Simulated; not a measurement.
# MoSO (2H monolayer (Janus)): band gap by G0W0 on PBE, part 2 of 2

Wanted: the gap of MoSO (2H monolayer (Janus)) with a many-body correction, and the time that it takes.

PBE, then G0W0 on it, plane waves, PAW. Known limits of the many-body steps: finite bands, screening cutoff and k mesh; no spin-orbit coupling in G0W0; screening cutoff under 40 eV in some runs; crude mesh.

So far. Step 3 (Bands along the symmetry lines): Over mesh and path the gap is 1.088 eV, from k = Γ to k = (0.333, 0.333, 0.000). The least direct gap found is 2.041 eV, at k = Γ. The program's warnings for this run: xc potential rough in thin density.

In doubt: masses and optical values from hybrid runs of this build are listed as unsure (in some of the runs), which bears on the screening that GW takes from such a start.

### 4. The quasiparticle correction

G0W0 replaces the xc potential by a self-energy built once from the orbitals of the start. Levels are corrected in the window of bands that the input names, at points of the mesh.

This step: G0W0 on PBE, plane waves, PAW; PAW set soft_1.

The input, input.yaml:

```yaml
crystal:
  lattice:
    - [3.0000149636, 0.0, 0.0]
    - [-1.5000074818, 2.5980891702, 0.0]
    - [0.0, 0.0, 28.8]
  atoms:
    - { symbol: Mo, position: [0.3333333333, 0.6666666667, 0.5083329186] }
    - { symbol: O, position: [0.6666666667, 0.3333333333, 0.5482210235] }
    - { symbol: S, position: [0.6666666667, 0.3333333333, 0.4517789765] }
  periodic: [true, true, false]
kpoints:
  mp_grid: { grid: [6, 6, 1] }
hamiltonian:
  xc: pbe
  pseudopotentials: { kind: paw, paw: { folder: soft_1 } }
scf:
  occupations: { method: fixed }
  convergence: { dr2_threshold: 1.0e-10 }
gw:
  n_empty_bands: 435
  ecut_chi: 90.0
  qp_bands: [v2, c2]
  qp_kpoints: band_edges
  screening: { model: contour_deformation }
```

Command:

```sh
dft run input.yaml --threads 4 --pin off --max-ram 17510MiB --backend cpu --events-out ev --progress --plain --runs-dir out
```

Numbers of over 12 decimals in the logs are rounded to 6 here.

Log:

```text
[...]
Crystal: 3 atoms, lattice volume = 224.476 Å³
Basis set: ecut = 420 eV, 4249 PW (Γ)
Bands: 17, of which v1, the nominal top of the filled ones, is band 13 counted from 1 (12 counted from 0)
Symmetry: 6 space group operations
[...]
k-points: 7 of 36 (time reversal used)
[...]
SCF iter   1: F=—  HF=-6430.265821 eV  |F-HF|=—  |Δ(HF+E_count)|=         —  Δρ=7.08e-2  dr2=1.43e1  ethr=3.10e-3  ⟨swp⟩=7.7  Hψ=834  notcnv=0  defer=13
[...]
SCF iter  15: F=-6426.993180 eV  HF=-6426.993180 eV  |F-HF|=8.55e-11  |Δ(HF+E_count)|=  1.91e-11  Δρ=1.22e-7  dr2=4.51e-11  ethr=1.00e-12  ⟨swp⟩=11.0  Hψ=718  notcnv=0
SCF 1 converged in 15 iterations: F = -6426.993180 eV  dr2 = 4.51e-11
[...]
G₀W₀ screening: q 1/7
[... further progress lines ...]
SCF converged after 15 iterations
Free energy (F): -6426.993180 eV
[...]
Internal energy: -6426.993180 eV  (E = F + TS)
E sigma→0 (E₀):  -6426.993180 eV
Fermi energy:    -5.797122 eV
[...]
--- Band table (eV; the first three rows and the last of 7) ---
  k-point 0: bands = [... 9 lower, -9.0323, -8.0049, -8.0049, -5.7971, -3.7557, -3.7557, -3.1656, -3.1656]
  k-point 1: bands = [... 9 lower, -9.4229, -8.3356, -8.2978, -6.3447, -4.0061, -3.7560, -3.4924, -2.8113]
  k-point 2: bands = [... 9 lower, -10.5020, -8.5617, -8.1978, -7.1882, -4.0529, -3.8591, -2.8709, -2.0517]
  k-point 6: bands = [... 9 lower, -10.5548, -9.6028, -8.8157, -6.8360, -4.7091, -3.0231, -2.5168, -1.8232]
--- G₀W₀: contour deformation, 7 samples at zero and on the imaginary axis and 2 off it, 36 q-points, 435 empty bands' worth ---
  eigenvalues of the whole cell's RPA ε∞ on this k-mesh (on a slab, of 1 + 4πα/V) = 1.1440, 3.5671, 3.5671; static W/v taken at q = 0 is 0.496100
  gw.qp_kpoints: band_edges: 6 of 7 stored k-points solved, in 1 pass; an edge of the gap read off the rows below is read off those points alone
    valence top: of the k-points left out ik 5 came nearest to being solved in a further pass, in band 13 (counted from 1, as in the quasiparticle table): it holds the edge there only if its correction is more favourable than any solved in that band by at least 1.184 eV; those differ by 0.115 eV
    conduction bottom: of the k-points left out ik 5 came nearest to being solved in a further pass, in band 14 (counted from 1, as in the quasiparticle table): it holds the edge there only if its correction is more favourable than any solved in that band by at least 0.506 eV; those differ by 0.153 eV
    ik  band        ε_KS         Σx   Σc(E_QP)       V_xc       Z   E_QP_lin       E_QP  E_QP is
     0    12     -8.0049   -21.1027     1.7027   -19.2577  0.7122    -8.1484    -8.1471  root
     0    13     -5.7971   -21.3376     1.3321   -19.9978  0.7089    -5.8048    -5.8048  root
     0    14     -3.7557   -16.6887    -4.1245   -21.7103  0.7076    -2.8311    -2.8586  root
     0    15     -3.7557   -16.6887    -4.1245   -21.7103  0.7076    -2.8311    -2.8586  root
     1    12     -8.2978   -20.5684     1.7479   -18.6265  0.7105    -8.4929    -8.4919  root
     1    13     -6.3447   -21.8748     1.6460   -20.2089  0.7060    -6.3646    -6.3646  root
     1    14     -4.0061   -14.4929    -4.0279   -19.2749  0.7179    -3.2338    -3.2520  root
     1    15     -3.7560   -16.2713    -3.8988   -20.9844  0.7056    -2.9188    -2.9417  root
     2    12     -8.1978   -20.6572     2.1604   -18.2353  0.7113    -8.4611    -8.4594  root
     2    13     -7.1882   -21.2430     1.9258   -19.2244  0.7018    -7.2812    -7.2809  root
     2    14     -4.0529   -14.6967    -4.1723   -19.6280  0.7123    -3.2738    -3.2938  root
     2    15     -3.8591   -16.3332    -4.2868   -21.4500  0.7074    -3.0049    -3.0291  root
     3    12     -7.9461   -20.8863     2.4466   -18.1509  0.7137    -8.2375    -8.2348  root
     3    13     -6.9204   -21.0049     1.8951   -18.9875  0.7086    -7.0431    -7.0427  root
     3    14     -3.8529   -15.5668    -4.5894   -20.9589  0.7004    -3.0240    -3.0502  root
     3    15     -3.6758   -17.0223    -4.7095   -22.6090  0.7016    -2.7695    -2.7986  root
     4    12     -8.2424   -20.0293     2.4617   -17.2034  0.7062    -8.6105    -8.6065  root
     4    13     -6.9825   -21.8453     1.9278   -19.8565  0.7036    -7.0435    -7.0434  root
     4    14     -4.2767   -14.5537    -3.9200   -19.2182  0.7205    -3.5154    -3.5321  root
     4    15     -3.6782   -15.7400    -4.3973   -20.9298  0.7007    -2.8606    -2.8857  root
     6    12     -8.8157   -22.7555     3.6944   -18.8000  0.6743    -9.0795    -9.0768  root
     6    13     -6.8360   -20.2551     0.7549   -19.4652  0.7183    -6.8710    -6.8709  root
     6    14     -4.7091   -16.5379    -3.7950   -21.1175  0.7124    -3.9064    -3.9246  root
     6    15     -3.0231   -14.0651    -4.5584   -19.4439  0.7052    -2.1776    -2.2027  root
```

Wall time 2.7 min (4 threads of Arm Neoverse V2, shared host); peak memory 3.4 GiB; 9.3 min of CPU time.

Numbers from this step:

```yaml
bands_summed: 448
plane_waves_in_the_screening_matrix: 447
q_points_in_the_mesh: 36
g0w0_gap_over_the_corrected_points: 1.880 eV
k_of_the_valence_top: 0, 0, 0
k_of_the_conduction_bottom: 0.3333, 0.3333, 0
starting_gap_on_the_mesh: 1.088 eV
z_at_the_valence_top: 0.7089
z_at_the_conduction_bottom: 0.7124
least_direct_g0w0_gap_over_the_corrected_points: 2.946 eV
```

Over 6 of 7 irreducible mesh points the G0W0 gap is 1.880 eV, from k = Γ to k = (0.333, 0.333, 0.000). The PBE gap of this run on the mesh is 1.088 eV. The two states that bound the G0W0 gap lie that far apart at the start, so the correction of the gap is 1.880 − 1.088 = +0.792 eV. The start of this run differs from the step before in mesh (9×9×1 and 6×6×1). The program's warnings for this run: metallic iterate.

Labels follow the order of the start: v1 is the top filled band, c1 the lowest empty one; levels that stay degenerate share a row, the window can cut a multiplet, doubted levels are not marked in this list, bands outside the window were not corrected, and the list may be a part of the corrected levels. Levels before and after the correction, in eV, zero at the valence-band top of each column:

|  | conduction bottom | valence top |
| --- | --- | --- |
| Kohn-Sham | 1.09 | 0.00 |
| G0W0 | 1.88 | 0.00 |

|  | level | occupation | energy (eV) |
| --- | --- | --- | --- |
| Kohn-Sham | Γ v2 | 2 | -2.208 |
| Kohn-Sham | Γ v1 | 2 | 0.000 |
| Kohn-Sham | Γ c1-c2 | 0 | 2.041 |
| Kohn-Sham | (0.333 0.333 0) v2 | 2 | -3.019 |
| Kohn-Sham | (0.333 0.333 0) v1 | 2 | -1.039 |
| Kohn-Sham | (0.333 0.333 0) c1 | 0 | 1.088 |
| Kohn-Sham | (0.333 0.333 0) c2 | 0 | 2.774 |
| G0W0 | Γ v2 | 2 | -2.342 |
| G0W0 | Γ v1 | 2 | 0.000 |
| G0W0 | Γ c1-c2 | 0 | 2.946 |
| G0W0 | (0.333 0.333 0) v2 | 2 | -3.272 |
| G0W0 | (0.333 0.333 0) v1 | 2 | -1.066 |
| G0W0 | (0.333 0.333 0) c1 | 0 | 1.880 |
| G0W0 | (0.333 0.333 0) c2 | 0 | 3.602 |

The parts of the quasiparticle energy for the two states that bound the G0W0 gap, in eV on the run's own scale (QP = start + Σx + Σc − Vxc, with Σc at the quasiparticle energy):

| edge | k | band | start | Σx | Σc | Vxc | Z | QP |
| --- | --- | --- | --- | --- | --- | --- | --- | --- |
| valence top | Γ | 13 | −5.797 | −21.338 | 1.332 | −19.998 | 0.709 | −5.805 |
| conduction bottom | (0.333, 0.333, 0.000) | 14 | −4.709 | −16.538 | −3.795 | −21.117 | 0.712 | −3.925 |

### 5. Spin-orbit coupling

This run has two-component orbitals with spin-orbit coupling.

This step: DFT, PBE with spin-orbit coupling, plane waves, PAW; PAW set soft_1.

The input, input.yaml:

```yaml
crystal:
  lattice:
    - [3.0000149636, 0.0, 0.0]
    - [-1.5000074818, 2.5980891702, 0.0]
    - [0.0, 0.0, 28.8]
  atoms:
    - { symbol: Mo, position: [0.3333333333, 0.6666666667, 0.5083329186] }
    - { symbol: O, position: [0.6666666667, 0.3333333333, 0.5482210235] }
    - { symbol: S, position: [0.6666666667, 0.3333333333, 0.4517789765] }
  periodic: [true, true, false]
kpoints:
  mp_grid: { grid: [9, 9, 1] }
  band_path:
    path:
      - [0, 0, 0]
      - [0.5, 0, 0]
      - [0.3333333333333, 0.3333333333333, 0]
      - [0, 0, 0]
    npoints: 10
hamiltonian:
  xc: pbe
  pseudopotentials: { kind: paw_fr, paw: { folder: soft_1 } }
scf:
  occupations: { method: fermi_dirac, width: 0.02 }
  n_extra_bands: 10
magnetization:
  noncollinear: true
  spin_orbit: true
output:
  eigenvalues: true
  forces: true
  stress: true
```

Log:

```text
[...]
non-collinear run that drives no moment, with spin-orbit: no starting moment large enough to seed its density (crystal.atoms[].spin), no starting occupations that ask for one, no magnetisation constraint and no magnetic field, so the semilocal B_xc is pinned to zero
Crystal: 3 atoms, lattice volume = 224.476 Å³
Basis set: ecut = 420 eV, 4249 PW (Γ), exchange–correlation on 48×48×400 points (8 copies of the dense FFT grid, shifted against one another)
Bands: 36, of which v1, the nominal top of the filled ones, is band 26 counted from 1 (25 counted from 0)
Symmetry: 6 space group operations + 6 with time reversal
[...]
k-points: 12 of 81 (time reversal used)
Projection manifold: j_resolved (fully-relativistic pseudo-atomic orbitals)
[...]
SCF iter   1: F=—  HF=-6431.447706 eV  |F-HF|=—  |Δ(HF+E_count)|=         —  Δρ=7.08e-2  dr2=1.43e1  dr2_m=0.00e0 (ungated)  ethr=3.10e-3  |M|=0.00e0 ∫|m|=0.00e0 μB  |m|>n=0.0e0 m-floor=0.0e0 τ_xc=0.0e0  β_m=0.30  ⟨swp⟩=22.1  Hψ=4607  notcnv=0
[...]
SCF iter  11: F=-6428.167008 eV  HF=-6428.167008 eV  |F-HF|=4.24e-8  |Δ(HF+E_count)|=   3.42e-7  Δρ=3.79e-6  dr2=5.30e-8  dr2_m=0.00e0 (ungated)  ethr=3.85e-10  |M|=0.00e0 ∫|m|=0.00e0 μB  |m|>n=0.0e0 m-floor=0.0e0 τ_xc=0.0e0  ⟨swp⟩=23.9  Hψ=3862  notcnv=0
SCF 1 converged in 11 iterations: F = -6428.167008 eV  dr2 = 5.30e-8
[...]
SCF converged after 11 iterations
Magnetization: |M| = 0.0000 μB,  M = (+0.0000, +0.0000, +0.0000) μB
Absolute magnetization: 0.0000 μB (∫|m|)
  site 0: m = (+0.0000, +0.0000, +0.0000) μB, |m| = 0.0000 μB  (R = 0.86 Å)
  site 1: m = (+0.0000, +0.0000, +0.0000) μB, |m| = 0.0000 μB  (R = 0.86 Å)
  site 2: m = (+0.0000, +0.0000, +0.0000) μB, |m| = 0.0000 μB  (R = 0.98 Å)
Free energy (F): -6428.167008 eV
[...]
Internal energy: -6428.167008 eV  (E = F + TS)
E sigma→0 (E₀):  -6428.167008 eV
Fermi energy:    -5.260687 eV
[...]
--- Forces (eV/Å), atoms counted from 1 ---
  atom   1  Mo     0.00000000    -0.00000000     0.00108834
  atom   2  O      0.00000000    -0.00000000     0.00046873
  atom   3  S      0.00000000    -0.00000000    -0.00155967
  max |Σ_I F_I| component: 2.60e-6 eV/Å
--- 2D stress c σ (N/m, compression-positive) ---
       -0.001401       0.000000       0.000000
        0.000000      -0.001401       0.000000
        0.000000       0.000000       0.000000
  P = ½ c Tr σ = -0.0014 N/m
--- Band table (eV; the first three rows and the last of 12) ---
  k-point 0: bands = [... 22 lower, -7.9914, -7.9914, -5.7963, -5.7963, -3.7616, -3.7616, -3.7532, -3.7532, ... 6 higher]
  k-point 1: bands = [... 22 lower, -8.1811, -8.1550, -6.0318, -6.0294, -3.8983, -3.8285, -3.7277, -3.6736, ... 6 higher]
  k-point 2: bands = [... 22 lower, -8.3543, -8.3280, -6.7303, -6.7148, -4.1641, -4.0877, -3.8386, -3.8223, ... 6 higher]
  k-point 11: bands = [... 22 lower, -8.8270, -8.8067, -6.9060, -6.7662, -4.7138, -4.7084, -3.0516, -3.0001, ... 6 higher]
```

It took 17 s on 4 threads; peak memory 1 GiB; 65 s of CPU time.

Numbers from this step:

- filled bands: 26
- gap: 1.083 eV
- valence top at: Γ
- conduction bottom at: K
- least direct gap: 2.028 eV
- cell height: 28.80 Å
- thickness between outer atoms: 2.778 Å
- ionisation potential (top face): 6.678 eV
- electron affinity (top face): 5.596 eV

Over mesh and path the gap is 1.083 eV, from k = Γ to k = (0.333, 0.333, 0.000). The least direct gap found is 2.028 eV, at k = (0.050, 0.000, 0.000). PBE+SOC against PBE: 1.083 − 1.088 = −0.005 eV, with the same mesh, set of files (read in its fully relativistic form for the spin-orbit run) and cutoff, and both edges at the same k points.

### 6. Side by side

Each gap is the least one over the points named; times are wall times on shared hosts, not benchmarks. A G0W0 time includes the run's own self-consistent start. Rows marked * are further runs, not shown as steps, whose inputs differ from the G0W0 step on the same start in the columns given; solver thresholds can differ too.

| level | mesh | files, cutoff | bands summed, screening | points | gap (eV) | valence top | conduction bottom | least direct gap (eV) | time |
| --- | --- | --- | --- | --- | --- | --- | --- | --- | --- |
| PBE | 9×9×1 | soft_1 PAW, 420 eV | - | mesh and path | 1.088 | Γ | (0.333, 0.333, 0.000) | 2.041 | 4 s |
| PBE+SOC | 9×9×1 | soft_1 PAW, 420 eV | - | mesh and path | 1.083 | Γ | (0.333, 0.333, 0.000) | 2.028 | 17 s |
| G0W0@PBE* | 6×6×1 | soft_1 PAW, 420 eV | 84, 27 eV | 6 of 7 irreducible mesh points | 2.120 | Γ | (0.333, 0.333, 0.000) | 2.953 | 11 s |
| G0W0@PBE* | 6×6×1 | soft_1 PAW, 420 eV | 215, 54 eV | 6 of 7 irreducible mesh points | 1.913 | Γ | (0.333, 0.333, 0.000) | 2.941 | 34 s |
| G0W0@PBE | 6×6×1 | soft_1 PAW, 420 eV | 448, 90 eV | 6 of 7 irreducible mesh points | 1.880 | Γ | (0.333, 0.333, 0.000) | 2.946 | 2.7 min |
| G0W0@PBE* | 6×6×1 | soft_1 PAW, 420 eV | 812, 135 eV | 6 of 7 irreducible mesh points | 1.900 | Γ | (0.333, 0.333, 0.000) | 2.961 | 10 min |
| G0W0@PBE* | 9×9×1 | soft_1 PAW, 420 eV | 215, 54 eV | 10 of 12 irreducible mesh points | 1.916 | Γ | (0.333, 0.333, 0.000) | 2.941 | 100 s |
| G0W0@PBE* | 3×3×1 | soft_1 PAW, 420 eV | 215, 54 eV | all 3 irreducible mesh points | 1.780 | Γ | (0.333, 0.333, 0.000) | 2.776 | 9.9 s |

### 7. Results

```
PBE gap over mesh and path                       : 1.088 eV, from k = Γ to k = (0.333, 0.333, 0.000)
G0W0@PBE gap over 6 of 7 irreducible mesh points : 1.880 eV, from k = Γ to k = (0.333, 0.333, 0.000)
PBE+SOC gap over mesh and path                   : 1.083 eV
GW settings                                      : 6×6×1 mesh, 435 empty bands, screening to 90 eV, PAW set soft_1 files
known limits                                     : finite bands, screening cutoff and k mesh; no spin-orbit coupling in G0W0; screening cutoff under 40 eV in some runs; crude mesh
```

Over 6 of 7 irreducible mesh points the G0W0 gap is 1.880 eV, from k = Γ to k = (0.333, 0.333, 0.000). The PBE gap of this run on the mesh is 1.088 eV. The two states that bound the G0W0 gap lie that far apart at the start, so the correction of the gap is 1.880 − 1.088 = +0.792 eV. The valence state moves by −5.805 − (−5.797) = −0.008 eV and the conduction state by −3.925 − (−4.709) = +0.784 eV, on the run's own scale; with 84 bands the edge states move by +0.407 and +1.439 eV, so the split between the edges depends on the bands and cutoff. Both edges that PBE shows over mesh and path lie at k points where levels were corrected. Levels at other points were not corrected, so a lower G0W0 gap elsewhere in the zone is not ruled out. From 84 bands and 27 eV to 812 bands and 135 eV the gap moves by 1.900 − 2.120 = −0.220 eV (rung by rung 2.120, 1.913, 1.880, 1.900 eV); bands and screening cutoff rise together, so their parts are not told apart. The gap turns back along the series (2.120, 1.913, 1.880, 1.900 eV), so no line is drawn and the limit is not known. With the 9×9×1 mesh in place of the 6×6×1 mesh and all else as in the G0W0@PBE row with 215 bands, the gap differs by 1.916 − 1.913 = +0.003 eV, and that of the start by 1.088 − 1.088 = +0.000 eV. With the 3×3×1 mesh in place of the 6×6×1 mesh and all else as in the G0W0@PBE row with 215 bands, the gap differs by 1.780 − 1.913 = −0.133 eV, and that of the start by 1.099 − 1.088 = +0.011 eV. G0W0 on other starts in this series, not shown as steps and not all at these settings: 2.111 eV on HSE06 (6×6×1, soft_1 PAW, 215 bands, 54 eV). PBE+SOC against PBE: 1.083 − 1.088 = −0.005 eV, with the same mesh, set of files (read in its fully relativistic form for the spin-orbit run) and cutoff, and both edges at the same k points. What spin-orbit coupling does to the G0W0 levels was not computed, so no sum with the G0W0 gap is formed. For the G0W0 step: the program's warnings for this run: metallic iterate. For the further run with 84 bands on the 6×6×1 mesh, the program warns: metallic iterate. For the further run with 215 bands on the 6×6×1 mesh, the program warns: metallic iterate. For the further run with 812 bands on the 6×6×1 mesh, the program warns: metallic iterate. For the further run with 215 bands on the 9×9×1 mesh, the program warns: metallic iterate. For the further run with 215 bands on the 3×3×1 mesh, the program warns: metallic iterate. The G0W0 runs are scalar-relativistic. G0W0 is shown with one set of atomic data (soft_1 PAW), so the error from the files is not known here. A screening cutoff under 40 eV is crude: G0W0@PBE with 84 bands at 27 eV. The 3×3×1 mesh is crude for this cell: the images of its supercell lie only 9 Å apart.

[Paths, hosts, dates, memory and timing lines, banners, echoed tables and standing remarks are left out of the program output.]

[Logs are printed without paths, hosts, clocks, repeated set-up lines and the standing remarks that a program may print on its own settings, such as how far it seeks lower states.]

[Runs of the session that timed out or met a known fault of the program may be left out.]

[Cells called generated may have been cut or substituted from an entry of the Crystallography Open Database or the Materials Project.]

[Hosts, paths, dates, database ids (printed as entryN), source tags and the programs' standing remarks are cut or masked in the printed files.]
